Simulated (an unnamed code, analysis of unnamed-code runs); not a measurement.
## ThGeO4 (I4_1/amd): does an added electron stay on Th?

Aim: the energy barrier that a trapped electron meets when it moves from one Th atom to another one nearby in ThGeO4 (I4_1/amd). The model is a cell of 48 host atoms.

Program: the unnamed code. Level of theory: plane-wave PAW DFT, PBEsol+U; relaxation of all atoms of a supercell at fixed charge in a uniform background; PAW set soft_1. Results are calculated unless marked as measured.

## (1) The structure

The cell holds 48 atoms: 8 Th, 8 Ge and 32 O. Its edges and angles: a = 9.749 Å, b = 9.749 Å, c = 10.236 Å, α = 58.3°, β = 58.3°, γ = 63.3°. It derives from ThGeO4 (space group I4_1/amd). Nearest the centre at fractional (0.188, 0.438, 0.562): O30 at 1.37 Å, O41 at 1.37 Å, Th2 at 1.99 Å, Th5 at 1.99 Å, O48 at 2.95 Å, O21 at 2.95 Å, O26 at 2.95 Å, O33 at 2.95 Å.

Hubbard terms: Th f 5.0 eV. They were chosen, not fitted, to curb self-interaction in the shells named, the trial site's among them. The two sites are Th2 and Th5. The cell's shortest repeat is 9.7 Å.

## (2) The cell without the carrier

The neutral cell is relaxed first, from small random displacements, so that bond lengths and moments with the carrier can be set beside those of a relaxed cell without it.

The input, neutral.relax/input.yaml:

```yaml
crystal:
  lattice:
    - [0.0, 7.23800447, 6.53085075]
    - [7.23800447, 0.0, 6.53085075]
    - [7.23800447, 7.23800447, 0.0]
  atoms:
    - { symbol: Th, position: [0.0, 0.0, 0.5] }
    - { symbol: Th, position: [0.25, 0.25, 0.75] }
    - { symbol: Th, position: [0.5, 0.5, 0.0] }
    - { symbol: Th, position: [0.75, 0.75, 0.25] }
    - { symbol: Th, position: [0.125, 0.625, 0.375] }
    - { symbol: Th, position: [0.375, 0.875, 0.625] }
    - { symbol: Th, position: [0.625, 0.125, 0.875] }
    - { symbol: Th, position: [0.875, 0.375, 0.125] }
    - { symbol: Ge, position: [0.125, 0.625, 0.875] }
    - { symbol: Ge, position: [0.375, 0.875, 0.125] }
    - { symbol: Ge, position: [0.625, 0.125, 0.375] }
    - { symbol: Ge, position: [0.875, 0.375, 0.625] }
    - { symbol: Ge, position: [0.0, 0.0, 0.0] }
    - { symbol: Ge, position: [0.25, 0.25, 0.25] }
    - { symbol: Ge, position: [0.5, 0.5, 0.5] }
    - { symbol: Ge, position: [0.75, 0.75, 0.75] }
    - { symbol: O, position: [0.001803, 0.819163, 0.180837] }
    - { symbol: O, position: [0.251803, 0.069163, 0.430837] }
    - { symbol: O, position: [0.501803, 0.319163, 0.680837] }
    - { symbol: O, position: [0.751803, 0.569163, 0.930837] }
    - { symbol: O, position: [0.126803, 0.444163, 0.873197] }
    - { symbol: O, position: [0.376803, 0.694163, 0.123197] }
    - { symbol: O, position: [0.626803, 0.944163, 0.373197] }
    - { symbol: O, position: [0.876803, 0.194163, 0.623197] }
    - { symbol: O, position: [0.194163, 0.876803, 0.305837] }
    - { symbol: O, position: [0.444163, 0.126803, 0.555837] }
    - { symbol: O, position: [0.694163, 0.376803, 0.805837] }
    - { symbol: O, position: [0.944163, 0.626803, 0.055837] }
    - { symbol: O, position: [0.069163, 0.251803, 0.248197] }
    - { symbol: O, position: [0.319163, 0.501803, 0.498197] }
    - { symbol: O, position: [0.569163, 0.751803, 0.748197] }
    - { symbol: O, position: [0.819163, 0.001803, 0.998197] }
    - { symbol: O, position: [0.248197, 0.430837, 0.251803] }
    - { symbol: O, position: [0.498197, 0.680837, 0.501803] }
    - { symbol: O, position: [0.748197, 0.930837, 0.751803] }
    - { symbol: O, position: [0.998197, 0.180837, 0.001803] }
    - { symbol: O, position: [0.123197, 0.805837, 0.694163] }
    - { symbol: O, position: [0.373197, 0.055837, 0.944163] }
    - { symbol: O, position: [0.623197, 0.305837, 0.194163] }
    - { symbol: O, position: [0.873197, 0.555837, 0.444163] }
    - { symbol: O, position: [0.055837, 0.373197, 0.626803] }
    - { symbol: O, position: [0.305837, 0.623197, 0.876803] }
    - { symbol: O, position: [0.555837, 0.873197, 0.126803] }
    - { symbol: O, position: [0.805837, 0.123197, 0.376803] }
    - { symbol: O, position: [0.180837, 0.998197, 0.819163] }
    - { symbol: O, position: [0.430837, 0.248197, 0.069163] }
    - { symbol: O, position: [0.680837, 0.498197, 0.319163] }
    - { symbol: O, position: [0.930837, 0.748197, 0.569163] }
basis:
  ecutwfc: 420
  xc_grid: 2
hamiltonian:
  xc: pbesol
  hubbard:
    sites: [{ species: Th, l: f, u_eff: 5.0 }]
    projectors: ortho-atomic
  pseudopotentials: { kind: paw, paw: { folder: soft_1 }, xc_functional: pbe }
kpoints:
  mp_grid: { grid: [1, 1, 1] }
scf:
  occupations: { method: fermi_dirac, width: 0.01 }
  max_iter: 120
  lower_state_search: "off"
output:
  forces: true
relax:
  f_tol: 0.02
  max_steps: 70
  random_displacement: { amplitude: 0.04, seed: 3236 }
checkpoint:
  write: "../neutral.relax.run"
  compress: false
  write_wavefunctions: true
  write_every: 100000
```

Command:

```
> dft run input.yaml --threads 32 --pin off --max-ram 84787MiB --backend cuda --events-out ev --progress --plain --runs-dir out --max-vram 78GiB
```

Numbers of over 12 decimals in the logs are rounded to 6 here.

The program printed:

```text
[... repeated set-up lines and file paths are left out, and long positions are rounded to six places ...]
Engine: dft, aarch64-unknown-linux-gnu
Pseudopotentials: kind: paw
Pseudopotential: Th, paw, valence charge 12, recommended cutoff 420 eV (normal), soft_1/Th.paw
Pseudopotential: Ge, paw, valence charge 14, recommended cutoff 420 eV (normal), soft_1/Ge.paw
Pseudopotential: O, paw, valence charge 6, recommended cutoff 420 eV (normal), soft_1/O.paw
Functional definition: PBEsol
  exchange = pbesol_x
  correlation = pbesol_c
[...]
Crystal: 48 atoms, lattice volume = 684.286 Å³
Basis set: ecut = 420 eV, 13357 PW (Γ), exchange–correlation on 144×144×144 points (8 copies of the dense FFT grid, shifted against one another)
Bands: 248, of which v1, the nominal top of the filled ones, is band 200 counted from 1 (199 counted from 0)
Symmetry: 1 space group operations
k-points: 1
Non-local potential: Th, projectors of the file, l = 0: 3, l = 1: 2, l = 2: 2, l = 3: 3
Non-local potential: Ge, projectors of the file, l = 0: 2, l = 1: 2, l = 2: 3, l = 3: 1
Non-local potential: O, projectors of the file, l = 0: 2, l = 1: 2, l = 2: 1
PAW form: soft (Blöchl's): semilocal exchange-correlation on the pseudo side does not see the compensation charge
PAW frozen core: Th, regenerated for the run's functional, and the local potential with it (the file was generated under x = pbe(κ = 0.804, μ = 0.219515), c = pbe(β = 0.066725))
PAW frozen core: Ge, regenerated for the run's functional, and the local potential with it (the file was generated under x = pbe(κ = 0.804, μ = 0.219515), c = pbe(β = 0.066725))
[...]
Harris-Foulkes:  -156510.541711 eV  (|F-HF|=1.94e-8)
Internal energy: -156510.541711 eV  (E = F + TS)
E sigma→0 (E₀):  -156510.541711 eV
Fermi energy:    9.813162 eV
--- Per-component energies (eV) ---
  E_band       = -1549.521084
  E_kinetic    = 7930.798954
  E_local      = -34765.640226  (includes V_loc(G=0)·N_el)
  E_nonlocal   = 4679.379156
  E_hartree    = 14828.868708
  E_xc         = -7586.666068
  E_vxc        = -4863.931657  (∫ρ·V_xc dr)
  E_hubbard    = 9.811211  (on-site DFT+U / exact-exchange correction)
  E_vhub       = 9.401220  (the Hubbard potential's part of the band-sum identity)
  E_paw        = -114232.171496  (= ΣΔE_a)
  E_vpaw       = -4197.304630  (= ΣTr[D̂ρ^β])
  E_aug_tail   = 0.024600  (compensation charges beyond the density's cutoff)
  E_ewald      = -27384.516118
  E_core_change = 9.569570  (= ΣΔE_core)
  E_smearing   = -0.000000  (= −TS)
  E_closure    = 0.000000  (closes the sum)
  Σ components = -156510.541711   (vs F -156510.541711, Δ=0.00e0)
--- Forces (eV/Å), atoms counted from 1 ---
  atom   1  Th    -0.01063431    -0.00460906     0.00674231
  atom   2  Th    -0.00508253    -0.00705190     0.00391712
  [... 2 atoms left out ...]
  atom   5  Th    -0.00547872    -0.00296797     0.00200475
  [... 1 atom left out ...]
  [... 42 more lines of this table ...]
  max |Σ_I F_I| component: 1.76e-4 eV/Å
--- Band table (eV) ---
  k-point 0: bands = ["-29.4498", "-29.4191", "-29.4189", "-29.4185", "-29.4184", "-29.4177", "-29.4172", "-29.3850", "-15.4121", [... rest cut ...]
Occupation matrices written to <dir>
--- Relaxed structure (4 steps of the walk, 4 accepted, 0 SCFs on fresh bases) ---
  F+E_penalty+E_count = -156510.54171075 eV   max|allowed force component| = 1.064e-2 eV/Å
  atoms:
    - { symbol: Th, position: [-0.000362, 8.373224575763835e-5, 0.500074] }
    - { symbol: Th, position: [0.249816, 0.249811, 0.750326] }
    [... 2 atoms left out ...]
    - { symbol: Th, position: [0.124852, 0.624930, 0.375127] }
    [... 1 atom left out ...]
  [... 42 more lines of this table ...]
[key lines of the parts left out:]
SCF converged after 5 iterations
Free energy (F): -156510.541711 eV
```

Elapsed: 2.8 s, on 1 × NVIDIA GB200 with 32 threads of Arm Neoverse V2, shared host; peak memory 1.2 GiB.

The largest displacement from an ideal site is 0.012 Å.

## (3) The electron on the first site

The nearest neighbour or neighbours of the site start displaced and the site's starting moment is changed by the carrier's spin, since a carrier doesn't trap itself in the undistorted lattice.

The input, A.relax/input.yaml:

```yaml
crystal:
  lattice:
    - [0.0, 7.23800447, 6.53085075]
    - [7.23800447, 0.0, 6.53085075]
    - [7.23800447, 7.23800447, 0.0]
  atoms:
    - { symbol: Th, position: [-0.000362, 8.4e-05, 0.500074] }
    - { symbol: Th, position: [0.249816, 0.249811, 0.750326], spin: 1.0 }
    - { symbol: Th, position: [0.499653, 0.50016, -8.9e-05] }
    - { symbol: Th, position: [0.749697, 0.749931, 0.250258] }
    - { symbol: Th, position: [0.124852, 0.62493, 0.375127] }
    - { symbol: Th, position: [0.374617, 0.875105, 0.624965] }
    - { symbol: Th, position: [0.624859, 0.125035, 0.875126] }
    - { symbol: Th, position: [0.874558, 0.375103, 0.125019] }
    - { symbol: Ge, position: [0.124599, 0.625006, 0.87508] }
    - { symbol: Ge, position: [0.374852, 0.874957, 0.125248] }
    - { symbol: Ge, position: [0.624623, 0.125184, 0.374998] }
    - { symbol: Ge, position: [0.874992, 0.374927, 0.625045] }
    - { symbol: Ge, position: [-9.2e-05, -0.000198, 0.000161] }
    - { symbol: Ge, position: [0.249662, 0.250142, 0.24981] }
    - { symbol: Ge, position: [0.499585, 0.499971, 0.500192] }
    - { symbol: Ge, position: [0.749692, 0.750142, 0.749927] }
    - { symbol: O, position: [0.001878, 0.819844, 0.179953] }
    - { symbol: O, position: [0.251816, 0.070176, 0.429619] }
    - { symbol: O, position: [0.513982, 0.323443, 0.676496] }
    - { symbol: O, position: [0.751933, 0.569966, 0.929504] }
    - { symbol: O, position: [0.120442, 0.454932, 0.879473] }
    - { symbol: O, position: [0.377152, 0.694873, 0.12338] }
    - { symbol: O, position: [0.626753, 0.945211, 0.373082] }
    - { symbol: O, position: [0.877031, 0.194955, 0.623221] }
    - { symbol: O, position: [0.194811, 0.876971, 0.304955] }
    - { symbol: O, position: [0.454636, 0.120951, 0.544883] }
    - { symbol: O, position: [0.695152, 0.376964, 0.804901] }
    - { symbol: O, position: [0.944688, 0.627007, 0.05492] }
    - { symbol: O, position: [0.069832, 0.251946, 0.247918] }
    - { symbol: O, position: [0.322952, 0.514234, 0.486406] }
    - { symbol: O, position: [0.569667, 0.752355, 0.748088] }
    - { symbol: O, position: [0.820059, 0.001859, 0.998099] }
    - { symbol: O, position: [0.247795, 0.430032, 0.251679] }
    - { symbol: O, position: [0.497786, 0.679758, 0.502181] }
    - { symbol: O, position: [0.748015, 0.929722, 0.752198] }
    - { symbol: O, position: [0.985947, 0.176108, 0.014364] }
    - { symbol: O, position: [0.122776, 0.804772, 0.695067] }
    - { symbol: O, position: [0.379307, 0.044696, 0.955072] }
    - { symbol: O, position: [0.62278, 0.304863, 0.19493] }
    - { symbol: O, position: [0.872923, 0.554688, 0.445122] }
    - { symbol: O, position: [0.045025, 0.379249, 0.620589] }
    - { symbol: O, position: [0.304595, 0.623033, 0.876883] }
    - { symbol: O, position: [0.554448, 0.873452, 0.127353] }
    - { symbol: O, position: [0.804334, 0.123493, 0.37706] }
    - { symbol: O, position: [0.176335, 0.985631, 0.823752] }
    - { symbol: O, position: [0.429468, 0.248294, 0.069834] }
    - { symbol: O, position: [0.67914, 0.498301, 0.320032] }
    - { symbol: O, position: [0.929419, 0.748374, 0.569851] }
total_charge: -1
basis:
  ecutwfc: 420
  xc_grid: 2
hamiltonian:
  xc: pbesol
  hubbard:
    sites: [{ species: Th, l: f, u_eff: 5.0 }]
    projectors: ortho-atomic
  pseudopotentials: { kind: paw, paw: { folder: soft_1 }, xc_functional: pbe }
kpoints:
  mp_grid: { grid: [1, 1, 1] }
magnetization:
  spin_polarized: true
  initial_magnetization: 1
  spin_locking: { lock_magnetization: hard }
scf:
  occupations: { method: fermi_dirac, width: 0.01 }
  max_iter: 120
  lower_state_search: "off"
output:
  forces: true
relax:
  f_tol: 0.015
  max_steps: 70
  escape_saddle: false
checkpoint:
  write: "../A.relax.run"
  compress: false
  write_wavefunctions: true
  write_every: 100000
```

The program printed:

```text
[...]
Crystal: 48 atoms, lattice volume = 684.286 Å³
Basis set: ecut = 420 eV, 13357 PW (Γ), exchange–correlation on 144×144×144 points (8 copies of the dense FFT grid, shifted against one another)
Bands: 249, of which v1, the nominal top of the filled ones, is band 201 counted from 1 (200 counted from 0)
[... 1 set-up line as in the run before ...]
[...]
k-points: 1
[...]
Starting moments: Σ|m| = 1 μB on 1 of 48 sites
[...]
SCF iter   1: F=—  HF=-156503.041354 eV  |Δ(HF+E_count)|=         —  Δρ=3.16e-2 (↑3.04e-2 ↓3.16e-2)  dr2=2.88e1  dr2_m=1.09e-1  M=1.000 μB ∫|m|=1.096 μB  Hψ=2275
[...]
spin=Collinear: Resta preconditioning applied to the charge; magnetization (m = ρ↑ − ρ↓) channel mixes plain (no charge-response kernel on spin).
SCF iter   2: F=—  HF=-156499.514143 eV  |Δ(HF+E_count)|=    3.53e0  Δρ=2.20e-2 (↑2.08e-2 ↓2.20e-2)  dr2=1.30e1  dr2_m=6.24e-2  M=1.000 μB ∫|m|=1.094 μB  Hψ=791
[...]
SCF iter  10: F=-156497.146111 eV  HF=-156497.146111 eV  |Δ(HF+E_count)|=   1.60e-6  Δρ=5.13e-6 (↑5.13e-6 ↓5.06e-6)  dr2=6.60e-7  dr2_m=7.27e-10  M=1.000 μB ∫|m|=1.111 μB  Hψ=1533
SCF 1 converged in 10 iterations: F = -156497.146111 eV  dr2 = 6.60e-7
[...]
relax step   1: F+E_penalty+E_count = -156497.14611067 eV  Δ(F+E_penalty+E_count) = +0.000e0 eV  max|allowed force component| = 4.349e0 eV/Å  Δτ_max = 0.0000 Å  (10 SCF iters, dr2 threshold 5.63e-6 eV, accepted)
[...]
relax step   2: F+E_penalty+E_count = -156498.18811562 eV  Δ(F+E_penalty+E_count) = -1.042e0 eV  max|allowed force component| = 9.853e-1 eV/Å  Δτ_max = 0.1992 Å  (6 SCF iters, dr2 threshold 1.00e-4 eV, accepted)
relax step   3: F+E_penalty+E_count = -156498.71250360 eV  Δ(F+E_penalty+E_count) = -5.244e-1 eV  max|allowed force component| = 6.253e-1 eV/Å  Δτ_max = 0.0783 Å  (7 SCF iters, dr2 threshold 6.07e-5 eV, accepted)
relax step   4: F+E_penalty+E_count = -156498.77952731 eV  Δ(F+E_penalty+E_count) = -6.702e-2 eV  max|allowed force component| = 9.875e-3 eV/Å  Δτ_max = 0.0266 Å  (5 SCF iters, dr2 threshold 2.44e-5 eV, accepted)
[...]
SCF iter   1: F=—  HF=-156498.779544 eV  |Δ(HF+E_count)|=         —  Δρ=3.30e-5 (↑3.30e-5 ↓3.23e-5)  dr2=2.40e-5  dr2_m=1.07e-8  M=1.000 μB ∫|m|=1.115 μB  Hψ=1388
[...]
SCF iter   2: F=—  HF=-156498.779540 eV  |Δ(HF+E_count)|=   4.27e-6  Δρ=1.35e-5 (↑1.35e-5 ↓1.33e-5)  dr2=5.25e-6  dr2_m=3.19e-9  M=1.000 μB ∫|m|=1.115 μB  Hψ=605
[...]
SCF iter   5: F=-156498.779541 eV  HF=-156498.779541 eV  |Δ(HF+E_count)|=   9.05e-9  Δρ=5.97e-7 (↑5.97e-7 ↓5.92e-7)  dr2=7.65e-9  dr2_m=1.08e-11  M=1.000 μB ∫|m|=1.115 μB  Hψ=1446
SCF 5 converged in 5 iterations: F = -156498.779541 eV  dr2 = 7.65e-9
relax step   5: F+E_penalty+E_count = -156498.77954050 eV  Δ(F+E_penalty+E_count) = -1.319e-5 eV  max|allowed force component| = 8.715e-3 eV/Å  Δτ_max = 0.0000 Å  (5 SCF iters, accepted)
[...]
NSCF: frozen V_eff on 1 k-points
[...]
SCF converged after 5 iterations
Magnetization: 1.0000 μB (201.0000 up, 200.0000 down)
Absolute magnetization: 1.0791 μB (∫|ρ↑−ρ↓|, with the PAW one-centre terms)
[...]
Per-site moments (μB) at R_I (Å): [(0.00504542, 0.968720), (0.00503059, 0.968551), (0.00504512, 0.968708), [... 6 left out ...]
Free energy (F): -156498.779541 eV
[...]
Internal energy: -156498.779541 eV  (E = F + TS)
E sigma→0 (E₀):  -156498.779541 eV
Fermi energy:    11.734243 (↑ 12.389418, ↓ 9.793243) eV
[...]
--- Forces (eV/Å), atoms counted from 1 ---
  atom   1  Th    -0.00027786     0.00047391     0.00000243
  atom   2  Th    -0.00033199    -0.00078334     0.00002707
  [... 2 atoms left out ...]
  atom   5  Th    -0.00024518     0.00561185    -0.00701519
  [... 1 atom left out ...]
  [... 42 more lines of this table ...]
  max |Σ_I F_I| component: 1.27e-6 eV/Å
--- Band table (eV) ---
[...]
Occupation matrices written to <dir>
--- Relaxed structure (5 steps of the walk, 5 accepted, 0 SCFs on fresh bases) ---
  F+E_penalty+E_count = -156498.77954050 eV   max|allowed force component| = 8.715e-3 eV/Å
  atoms:
    - { symbol: Th, position: [-0.000270, 3.856917699777115e-5, 0.500013] }
    - { symbol: Th, position: [0.249788, 0.249980, 0.750082] }
    [... 2 atoms left out ...]
    - { symbol: Th, position: [0.124849, 0.625029, 0.375022] }
    [... 1 atom left out ...]
  [... 42 more lines of this table ...]
```

Run time: 5 s. Hardware: 1 × NVIDIA GB200 with 32 threads; peak memory 1.3 GiB; 18 s of CPU time.

Relaxation path:

| step | energy less that of the first step (eV) | largest force component (eV/Å) |
| --- | --- | --- |
| 1 | 0.0000 | 4.3487 |
| 2 | -1.0420 | 0.9853 |
| 3 | -1.5664 | 0.6253 |
| 4 | -1.6334 | 0.0099 |
| 5 | -1.6334 | 0.0087 |

The atoms that moved most (Å):

| atom | dx | dy | dz | length |
| --- | --- | --- | --- | --- |
| O45 | 0.064 | -0.002 | 0.113 | 0.130 |
| O19 | 0.000 | -0.064 | -0.112 | 0.129 |
| O36 | -0.062 | -0.003 | 0.112 | 0.128 |
| O30 | -0.004 | 0.063 | -0.110 | 0.127 |
| O38 | 0.001 | -0.119 | 0.034 | 0.124 |
| O21 | -0.117 | -0.001 | -0.034 | 0.122 |
| O26 | 0.117 | 0.001 | -0.035 | 0.122 |
| O41 | 0.002 | 0.117 | 0.033 | 0.121 |

The moves above count from the input, in which the site's nearest neighbours were already displaced; the distances below compare with the cell without the carrier.

Distances from Th2 without and with the electron:

| atom | without (Å) | with (Å) |
| --- | --- | --- |
| O21 | 2.35 | 2.35 |
| O38 | 2.35 | 2.35 |
| O26 | 2.35 | 2.35 |
| O41 | 2.35 | 2.35 |
| O19 | 2.48 | 2.47 |
| O36 | 2.48 | 2.47 |
| O45 | 2.48 | 2.47 |
| O30 | 2.48 | 2.47 |

The largest changes of the moments are 0.01 μB on Ge16, 0.01 μB on Ge15 and 0.01 μB on Ge14. The carrier did not stay on the chosen site.

## (4) Summary of results

```
carrier trapped on the chosen site     : no
size of the moment change on that site : 0.01 μB
```

With PBEsol+U (5 eV) (Th f 5.0 eV) the electron does not stay on the chosen Th atom: it is spread over more than 30 atoms in effect, so no hop between such sites was computed. The search for lower electronic states was switched off. Another U, a hybrid or another start may give another answer. What this leaves open: sampling at the zone centre alone can move energies of charged and open-shell states by tenths of an eV or more in cells of this size; gap and trapping depend on the U chosen (Th f 5.0 eV); spin–orbit coupling, which can matter with heavy atoms, is left out.

[Logs are printed without paths, hosts, clocks, repeated set-up lines and the standing remarks that a program may print on its own settings, such as how far it seeks lower states.]

[Hosts, paths, dates, database ids (printed as entryN), source tags and the programs' standing remarks are cut or masked in the printed files.]
